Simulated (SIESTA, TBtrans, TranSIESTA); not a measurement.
# Transport through 7 atomic layers of InAs(001), As-terminated, between Mo(100) leads (relaxed at zero bias, lead layers held)

Which level of theory is enough for the transmission of 7 atomic layers of InAs(001), As-terminated, between Mo(100) leads (relaxed at zero bias, lead layers held)? The current runs along the third cell vector; the first and last atoms are layers of the leads.

Method: PBE, numerical atomic orbitals (DZP), PseudoDojo norm-conserving files converted to PSML; other levels are named step by step, in the first sound run; inputs show where later runs differ, in SIESTA 5.4.2, TranSIESTA 5.4.2 and TBtrans 5.4.2.

**1. Set-up**

The cell holds 33 atoms: 26 Mo, 4 As and 3 In. Its edges and angles: a = 4.469 Å, b = 4.469 Å, c = 31.477 Å, α = 90.0°, β = 90.0°, γ = 90.0°. Regions: left electrode layer, 8 atoms (8 Mo); scattering region, 17 atoms (10 Mo, 4 As and 3 In); right electrode layer, 8 atoms (8 Mo). The structure's axis is c.

**2. Relaxing the channel**

Contact distances set the coupling to the leads, so they are relaxed before any transport step; the lead layers are held so that they stay copies of the electrode cell.

RELAX.fdf reads:

```
SystemLabel RELAX
NumberOfAtoms 33
NumberOfSpecies 3
%block ChemicalSpeciesLabel
  1 42 Mo
  2 33 As
  3 49 In
%endblock ChemicalSpeciesLabel
LatticeConstant 1.0 Ang
%block LatticeVectors
  4.468915 0.000000 0.000000
  0.000000 4.468915 0.000000
  0.000000 0.000000 31.477315
%endblock LatticeVectors
AtomicCoordinatesFormat Ang
%block AtomicCoordinatesAndAtomicSpecies
  0.000000 0.000000 0.790000 1
  2.234457 2.234457 0.790000 1
  2.234457 0.000000 2.370000 1
  0.000000 2.234457 2.370000 1
  0.000000 0.000000 3.950000 1
  2.234457 2.234457 3.950000 1
  2.234457 0.000000 5.530000 1
  0.000000 2.234457 5.530000 1
  0.000000 0.000000 7.110000 1
  2.234457 2.234457 7.110000 1
  2.234457 0.000000 8.690000 1
  0.000000 2.234457 8.690000 1
  0.000000 0.000000 10.393907 2
  2.234457 0.000000 11.912157 3
  2.234457 2.234457 13.430407 2
  0.000000 2.234457 14.948657 3
  0.000000 0.000000 16.466907 2
  2.234457 0.000000 17.985157 3
  2.234457 2.234457 19.503407 2
  2.234457 0.000000 21.207315 1
  0.000000 2.234457 21.207315 1
  0.000000 0.000000 22.787315 1
  2.234457 2.234457 22.787315 1
  2.234457 0.000000 24.367315 1
  0.000000 2.234457 24.367315 1
  0.000000 0.000000 25.947315 1
  2.234457 2.234457 25.947315 1
  2.234457 0.000000 27.527315 1
  0.000000 2.234457 27.527315 1
  0.000000 0.000000 29.107315 1
  2.234457 2.234457 29.107315 1
  2.234457 0.000000 30.687315 1
  0.000000 2.234457 30.687315 1
%endblock AtomicCoordinatesAndAtomicSpecies
XC.Functional GGA
XC.Authors PBE
PAO.BasisSize DZP
PAO.EnergyShift 0.01 Ry
PAO.SplitNorm 0.15
Mesh.Cutoff 250 Ry
ElectronicTemperature 800 K
Spin non-polarized
MaxSCFIterations 70
SCF.MustConverge true
SCF.DM.Tolerance 0.001
SCF.H.Tolerance 0.01 eV
SCF.Mixer.Method Pulay
SCF.Mixer.Weight 0.05
SCF.Mixer.History 10
WriteMullikenPop 1
%block kgrid.MonkhorstPack
  4 0 0 0.0
  0 4 0 0.0
  0 0 1 0.0
%endblock kgrid.MonkhorstPack
Diag.ParallelOverK true
MD.TypeOfRun Broyden
MD.Steps 16
MD.MaxForceTol 0.08 eV/Ang
MD.MaxDispl 0.15 Ang
Geometry.Must.Converge false
WriteForces true
WriteMDXmol true
%block Geometry.Constraints
  atom [1 -- 8]
  atom [26 -- 33]
%endblock Geometry.Constraints
```

Command:

```console
OMP_NUM_THREADS=1 mpirun -n 4 siesta RELAX.fdf > relax.out
```

The log of the run:

```text
[set-up: chosen lines alone; mixer, timer, moment and ruler lines and repeats of a warning are left out throughout]
                           *  WELCOME TO SIESTA  *
reinit: Reading from file RELAX.fdf
reinit: System Label: RELAX
Semicore shell(s) with  8 electrons included in the valence for Mo
Semicore shell(s) with 10 electrons included in the valence for As
Semicore shell(s) with 10 electrons included in the valence for In
%block PAO.Basis                 # Define Basis set
# WARNING: This information might be incomplete!
Mo                    5                    # Species label, number of l-shells
 n=4   0   1                         # n, l, Nzeta
   2.931
   1.000
 n=5   0   2                         # n, l, Nzeta
   7.780      5.825
   1.000      1.000
 n=4   1   1                         # n, l, Nzeta
   3.346
   1.000
 n=5   1   1                         # n, l, Nzeta
   7.780
   1.000
 n=4   2   2                         # n, l, Nzeta
   5.681      3.889
   1.000      1.000
As                    4                    # Species label, number of l-shells
 n=4   0   2                         # n, l, Nzeta
   4.878      3.442
   1.000      1.000
 n=4   1   2                         # n, l, Nzeta
   6.330      4.543
   1.000      1.000
 n=3   2   1                         # n, l, Nzeta
   2.547
   1.000
 n=4   2   1                         # n, l, Nzeta
   6.330
   1.000
In                    4                    # Species label, number of l-shells
 n=5   0   2                         # n, l, Nzeta
   6.130      4.466
   1.000      1.000
 n=5   1   2                         # n, l, Nzeta
   8.345      6.217
   1.000      1.000
 n=4   2   1                         # n, l, Nzeta
   3.597
   1.000
 n=5   2   1                         # n, l, Nzeta
   8.345
   1.000
%endblock PAO.Basis
siesta: System type = bulk
initatomlists: Number of atoms, orbitals, and projectors:     33   620   594
redata: Spin configuration                          = none
redata: Mesh Cutoff                                 =   250.0000 Ry
redata: Max. number of SCF Iter                     =       70
Total number of electrons:   463.000000
siesta: k-grid: Number of k-points = 11
  [ 1 -- 8 ]
  [ 26 -- 33 ]
                        Begin Broyden opt. move =      0
Attempting to read DM from file... Failed...
InitMesh: MESH = 48 x 48 x 300 = 691200
InitMesh: Mesh cutoff (required, used) =   250.000   251.044 Ry
[...]
iscf     Eharris(eV)        E_KS(eV)     FreeEng(eV)     dDmax    Ef(eV) dHmax(eV)
   scf:    1   -66188.807553   -66533.786603   -66534.048364  1.116618 -2.206206 50.647031
   scf:    2   -60314.912523   -64740.299673   -64740.730289  0.628778 -2.840878247.990400
   scf:    3   -66118.438701   -66602.116683   -66602.395676  0.729801 -2.576420 38.294616
   scf:    4   -66648.474313   -66630.975207   -66631.253176  0.080510 -2.629427 17.218454
   scf:    5   -66648.436256   -66642.049849   -66642.306984  0.099852 -2.766063  5.137264
   scf:    6   -66651.649471   -66649.062083   -66649.313020  0.181528 -3.036774 12.871765
   scf:    7   -66657.918155   -66655.646561   -66655.916616  0.178838 -3.329415  8.867611
   scf:    8   -66649.706295   -66657.792593   -66658.119327  0.097953 -3.453103  9.611887
   scf:    9   -66661.040741   -66659.992881   -66660.318789  0.015324 -3.477232  3.024063
   scf:   10   -66660.209729   -66660.295902   -66660.626486  0.013944 -3.510031  2.350515
   scf:   11   -66658.320632   -66659.761258   -66660.104664  0.023810 -3.543734  4.975789
   scf:   12   -66660.583265   -66660.380467   -66660.723284  0.008759 -3.554663  0.927305
[... 100 or more further cycles, with the geometry moves between them ...]
   scf:    1   -66650.855299   -66658.152858   -66658.447460  0.059360 -3.544336  9.177954
   scf:    2    89517.711421   -14728.326193   -14728.653693  2.631481 -2.292343**********
   scf:    3   -67071.184954   -66661.122213   -66661.394809  2.631342 -3.566838  2.284758
   scf:    4   -66659.123200   -66660.704396   -66660.980749  0.012390 -3.566607  4.317907
   scf:    5   -66661.108221   -66661.299094   -66661.573772  0.011673 -3.564582  0.875936
   scf:    6   -66661.321339   -66661.321282   -66661.596276  0.003265 -3.564902  0.166895
   scf:    7   -66661.322223   -66661.321945   -66661.597036  0.000597 -3.565228  0.107498
   scf:    8   -66661.321950   -66661.322239   -66661.597535  0.000876 -3.565263  0.079467
   scf:    9   -66661.322679   -66661.322496   -66661.597729  0.000319 -3.565145  0.031910
   scf:   10   -66661.322685   -66661.322611   -66661.597784  0.000181 -3.565013  0.012800
   scf:   11   -66661.322652   -66661.322633   -66661.597798  0.000192 -3.564985  0.011233
   scf:   12   -66661.322658   -66661.322648   -66661.597808  0.000267 -3.565007  0.002576
SCF Convergence by DM+H criterion
max |DM_out - DM_in|         :     0.0002669572
max |H_out - H_in|      (eV) :     0.0025760940
SCF cycle converged after 12 iterations
[...]
siesta: E_KS(eV) =           -66661.3226
[...]
Max    0.060723    constrained
[...]
outcoor: Relaxed atomic coordinates (Ang):
[...]
siesta: Final energy (eV):
siesta:  Band Struct. =  -12768.068742
siesta:       Kinetic =   27398.430923
siesta:       Hartree =   60399.681680
siesta:         Edftu =       0.000000
siesta:       Eso     =       0.000000
siesta:    Ext. field =       0.000000
siesta:         Exch. =  -10711.140212
siesta:         Corr. =    -790.092996
siesta:     Bulk bias =       0.000000
siesta:   Exch.-corr. =  -11501.233208
siesta:  Ion-electron = -150724.921760
siesta:       Ion-ion =    7766.719717
siesta:       Ekinion =       0.000000
siesta: D3 dispersion =       0.000000
siesta:         Total =  -66661.322648
siesta:         Fermi =      -3.565007
[...]
WARNING: BASIS_ENTHALPY and BASIS_HARRIS_ENTHALPY files are deprecated. They will be removed in future releases.
[...]
Job completed
Job completed
```

Elapsed: 12 min, on 4 MPI ranks of Arm Neoverse V1, shared host; peak memory 1.6 GiB.

The steps of the relaxation:

| step | energy less that of the first step (eV) |
| --- | --- |
| 1 | 0.0000 |
| 2 | -0.2003 |
| 3 | -0.6969 |
| 4 | -0.7473 |
| 5 | -0.7934 |
| 6 | -0.8499 |
| 7 | -0.8651 |
| 8 | -0.8879 |

The atoms that moved most (Å):

| atom | dx | dy | dz | length |
| --- | --- | --- | --- | --- |
| As13 | 0.000 | 0.000 | -0.391 | 0.391 |
| As19 | 0.000 | 0.000 | 0.377 | 0.377 |
| Mo12 | 0.000 | 0.000 | -0.101 | 0.101 |
| Mo21 | 0.000 | 0.000 | 0.092 | 0.092 |
| In14 | 0.000 | 0.000 | -0.071 | 0.071 |
| In18 | 0.000 | 0.000 | 0.066 | 0.066 |
| Mo11 | 0.000 | 0.000 | -0.066 | 0.066 |
| Mo20 | 0.000 | 0.000 | 0.055 | 0.055 |

The relaxed structure:

```cif
data_structure
_symmetry_space_group_name_H-M 'P 1'
_symmetry_Int_Tables_number 1
_cell_length_a 4.4689
_cell_length_b 4.4689
_cell_length_c 31.4773
_cell_angle_alpha 90.000
_cell_angle_beta 90.000
_cell_angle_gamma 90.000
_cell_volume 628.64
loop_
_atom_site_label
_atom_site_type_symbol
_atom_site_fract_x
_atom_site_fract_y
_atom_site_fract_z
_atom_site_occupancy
Mo1 Mo 0.00000 0.00000 0.02510 1
Mo2 Mo 0.50000 0.50000 0.02510 1
Mo3 Mo 0.50000 0.00000 0.07529 1
Mo4 Mo 0.00000 0.50000 0.07529 1
Mo5 Mo 0.00000 0.00000 0.12549 1
Mo6 Mo 0.50000 0.50000 0.12549 1
Mo7 Mo 0.50000 0.00000 0.17568 1
Mo8 Mo 0.00000 0.50000 0.17568 1
Mo9 Mo 0.00000 0.00000 0.22485 1
Mo10 Mo 0.50000 0.50000 0.22680 1
Mo11 Mo 0.50000 0.00000 0.27398 1
Mo12 Mo 0.00000 0.50000 0.27287 1
As13 As 0.00000 0.00000 0.31778 1
In14 In 0.50000 0.00000 0.37617 1
As15 As 0.50000 0.50000 0.42579 1
In16 In 0.00000 0.50000 0.47489 1
As17 As 0.00000 0.00000 0.52396 1
In18 In 0.50000 0.00000 0.57347 1
As19 As 0.50000 0.50000 0.63157 1
Mo20 Mo 0.50000 0.00000 0.67548 1
Mo21 Mo 0.00000 0.50000 0.67664 1
Mo22 Mo 0.00000 0.00000 0.72283 1
Mo23 Mo 0.50000 0.50000 0.72484 1
Mo24 Mo 0.50000 0.00000 0.77428 1
Mo25 Mo 0.00000 0.50000 0.77411 1
Mo26 Mo 0.00000 0.00000 0.82432 1
Mo27 Mo 0.50000 0.50000 0.82432 1
Mo28 Mo 0.50000 0.00000 0.87451 1
Mo29 Mo 0.00000 0.50000 0.87451 1
Mo30 Mo 0.00000 0.00000 0.92471 1
Mo31 Mo 0.50000 0.50000 0.92471 1
Mo32 Mo 0.50000 0.00000 0.97490 1
Mo33 Mo 0.00000 0.50000 0.97490 1
```

This step gave:

```yaml
free_energy: -66661.5978 eV
fermi_energy: -3.565 eV
orbitals: 620
largest_force_component_on_a_free_atom: 0.06072 eV/Å
geometry_steps: 9
```

The path lists 8 of the run's 9 geometries; the energy of the last one is missing from the table. From the first geometry to the last the energy changes by -0.898 eV.

**3. One principal layer of the lead**

This step: PBE, numerical atomic orbitals (DZP), PseudoDojo norm-conserving files converted to PSML; periodic bulk run (SIESTA 5.4.2).

System of this step: principal layer of the lead. Symmetry: Im-3m, No. 229, cubic system. The conventional cell has a = 3.160 Å, b = 3.160 Å, c = 3.160 Å, α = 90.00°, β = 90.00°, γ = 90.00°. Mo has 8 Mo at 2.74 Å nearest.

First the electrode alone: a periodic run of one principal layer, saved for the self-energies. Its Fermi level is the reference for all that follows.

ELEC.fdf reads:

```
SystemLabel ELEC
NumberOfAtoms 8
NumberOfSpecies 3
%block ChemicalSpeciesLabel
  1 42 Mo
  2 33 As
  3 49 In
%endblock ChemicalSpeciesLabel
LatticeConstant 1.0 Ang
%block LatticeVectors
  4.468915 0.000000 0.000000
  0.000000 4.468915 0.000000
  0.000000 0.000000 6.320000
%endblock LatticeVectors
AtomicCoordinatesFormat Ang
%block AtomicCoordinatesAndAtomicSpecies
  0.000000 0.000000 0.790000 1
  2.234457 2.234457 0.790000 1
  2.234457 0.000000 2.370000 1
  0.000000 2.234457 2.370000 1
  0.000000 0.000000 3.950000 1
  2.234457 2.234457 3.950000 1
  2.234457 0.000000 5.530000 1
  0.000000 2.234457 5.530000 1
%endblock AtomicCoordinatesAndAtomicSpecies
XC.Functional GGA
XC.Authors PBE
PAO.BasisSize DZP
PAO.EnergyShift 0.01 Ry
PAO.SplitNorm 0.15
Mesh.Cutoff 300 Ry
ElectronicTemperature 300 K
Spin non-polarized
MaxSCFIterations 200
SCF.MustConverge true
SCF.DM.Tolerance 0.0001
SCF.H.Tolerance 0.001 eV
SCF.Mixer.Method Pulay
SCF.Mixer.Weight 0.05
SCF.Mixer.History 10
WriteMullikenPop 1
%block kgrid.MonkhorstPack
  6 0 0 0.0
  0 6 0 0.0
  0 0 16 0.0
%endblock kgrid.MonkhorstPack
Diag.ParallelOverK true
TS.HS.Save true
TS.DE.Save true
```

Command:

```console
OMP_NUM_THREADS=1 mpirun -n 4 siesta ELEC.fdf > dzp.lead.out
```

The log of the run:

```text
[set-up: chosen lines alone; mixer, timer, moment and ruler lines and repeats of a warning are left out throughout]
                           *  WELCOME TO SIESTA  *
reinit: Reading from file ELEC.fdf
reinit: System Label: ELEC
Semicore shell(s) with  8 electrons included in the valence for Mo
Semicore shell(s) with 10 electrons included in the valence for As
Semicore shell(s) with 10 electrons included in the valence for In
%block PAO.Basis                 # Define Basis set
# WARNING: This information might be incomplete!
Mo                    5                    # Species label, number of l-shells
 n=4   0   1                         # n, l, Nzeta
   2.931
   1.000
 n=5   0   2                         # n, l, Nzeta
   7.780      5.825
   1.000      1.000
 n=4   1   1                         # n, l, Nzeta
   3.346
   1.000
 n=5   1   1                         # n, l, Nzeta
   7.780
   1.000
 n=4   2   2                         # n, l, Nzeta
   5.681      3.889
   1.000      1.000
As                    4                    # Species label, number of l-shells
 n=4   0   2                         # n, l, Nzeta
   4.878      3.442
   1.000      1.000
 n=4   1   2                         # n, l, Nzeta
   6.330      4.543
   1.000      1.000
 n=3   2   1                         # n, l, Nzeta
   2.547
   1.000
 n=4   2   1                         # n, l, Nzeta
   6.330
   1.000
In                    4                    # Species label, number of l-shells
 n=5   0   2                         # n, l, Nzeta
   6.130      4.466
   1.000      1.000
 n=5   1   2                         # n, l, Nzeta
   8.345      6.217
   1.000      1.000
 n=4   2   1                         # n, l, Nzeta
   3.597
   1.000
 n=5   2   1                         # n, l, Nzeta
   8.345
   1.000
%endblock PAO.Basis
siesta: System type = bulk
initatomlists: Number of atoms, orbitals, and projectors:      8   152   144
redata: Spin configuration                          = none
redata: Mesh Cutoff                                 =   300.0000 Ry
redata: Max. number of SCF Iter                     =      200
Total number of electrons:   112.000000
siesta: k-grid: Number of k-points = 312
Attempting to read DM from file... Failed...
InitMesh: MESH = 48 x 48 x 72 = 165888
InitMesh: Mesh cutoff (required, used) =   300.000   318.846 Ry
[...]
iscf     Eharris(eV)        E_KS(eV)     FreeEng(eV)     dDmax    Ef(eV) dHmax(eV)
   scf:    1   -15228.026392   -15282.080019   -15282.086068  0.473146 -1.941998  6.671241
   scf:    2   -15285.446603   -15283.779786   -15283.787186  0.041579 -2.069887  6.099442
   scf:    3   -15297.134639   -15292.533700   -15292.544712  0.371680 -3.377809  0.167185
   scf:    4   -15292.480397   -15292.524088   -15292.534600  0.028680 -3.270029  0.376602
   scf:    5   -15292.563736   -15292.546920   -15292.557836  0.012454 -3.362046  0.092857
   scf:    6   -15292.549168   -15292.548451   -15292.559475  0.004490 -3.390117  0.005574
   scf:    7   -15292.548478   -15292.548469   -15292.559480  0.000588 -3.388213  0.004340
   scf:    8   -15292.548470   -15292.548470   -15292.559481  0.000041 -3.388457  0.003493
   scf:    9   -15292.548469   -15292.548469   -15292.559481  0.000014 -3.388521  0.003238
mix: Pulay -- inversion failed, > SVD [rank/size] 3 / 8
   scf:   10   -15292.548465   -15292.548468   -15292.559484  0.000174 -3.389556  0.000514
   scf:   11   -15292.548468   -15292.548468   -15292.559484  0.000011 -3.389479  0.000284
SCF Convergence by DM+H criterion
max |DM_out - DM_in|         :     0.0000109131
max |H_out - H_in|      (eV) :     0.0002837423
SCF cycle converged after 11 iterations
[...]
siesta: E_KS(eV) =           -15292.5485
[...]
Max    0.000007    constrained
[...]
siesta: Final energy (eV):
siesta:  Band Struct. =   -3197.837389
siesta:       Kinetic =    4821.119728
siesta:       Hartree =    1931.747087
siesta:         Edftu =       0.000000
siesta:       Eso     =       0.000000
siesta:    Ext. field =       0.000000
siesta:         Exch. =   -2067.482586
siesta:         Corr. =    -172.708916
siesta:     Bulk bias =       0.000000
siesta:   Exch.-corr. =   -2240.191502
siesta:  Ion-electron =   -9558.795292
siesta:       Ion-ion =  -10246.428489
siesta:       Ekinion =       0.000000
siesta: D3 dispersion =       0.000000
siesta:         Total =  -15292.548468
siesta:         Fermi =      -3.389479
[...]
WARNING: BASIS_ENTHALPY and BASIS_HARRIS_ENTHALPY files are deprecated. They will be removed in future releases.
[...]
Mulliken Atomic Populations:
Atom #   charge [q] valence [e]  Species
     1     0.000001   13.999999  Mo
     2    -0.000001   14.000001  Mo
     3     0.000000   14.000000  Mo
     4     0.000000   14.000000  Mo
     5     0.000001   13.999999  Mo
     6    -0.000001   14.000001  Mo
     7     0.000000   14.000000  Mo
     8     0.000000   14.000000  Mo
--------------------
 Total     0.000000
[...]
Job completed
Job completed
```

Run time: 35 s. Hardware: 4 MPI ranks; peak memory 0.93 GiB.

This step gave:

```
free energy                                    : -15292.5595 eV
Fermi energy                                   : -3.389 eV
orbitals                                       : 152
largest coupling past the next principal layer : 4.31e-7 eV
```

SIESTA lists orbital radii in bohr. The longest on the lead's atoms, 7.78 bohr, is 4.12 Å, so two such orbitals overlap up to 8.23 Å; the nearest atoms of layers two apart are 8.21 Å apart. The projectors of the pseudopotentials let the Hamiltonian reach a little farther than the overlap.

The open system couples each principal layer to its neighbours alone. The stored Hamiltonian's elements past the next layer are 4.3e-7 eV at most, small enough to leave out.

(Continued in part 2 of 4.)

[Logs are printed without paths, hosts, clocks, repeated set-up lines and the standing remarks that a program may print on its own settings, such as how far it seeks lower states.]

[Hosts, paths, dates, database ids (printed as entryN), source tags and the programs' standing remarks are cut or masked in the printed files.]

[The hand estimate by Mott's formula is printed only where it lies within 25 % of the full integral.]
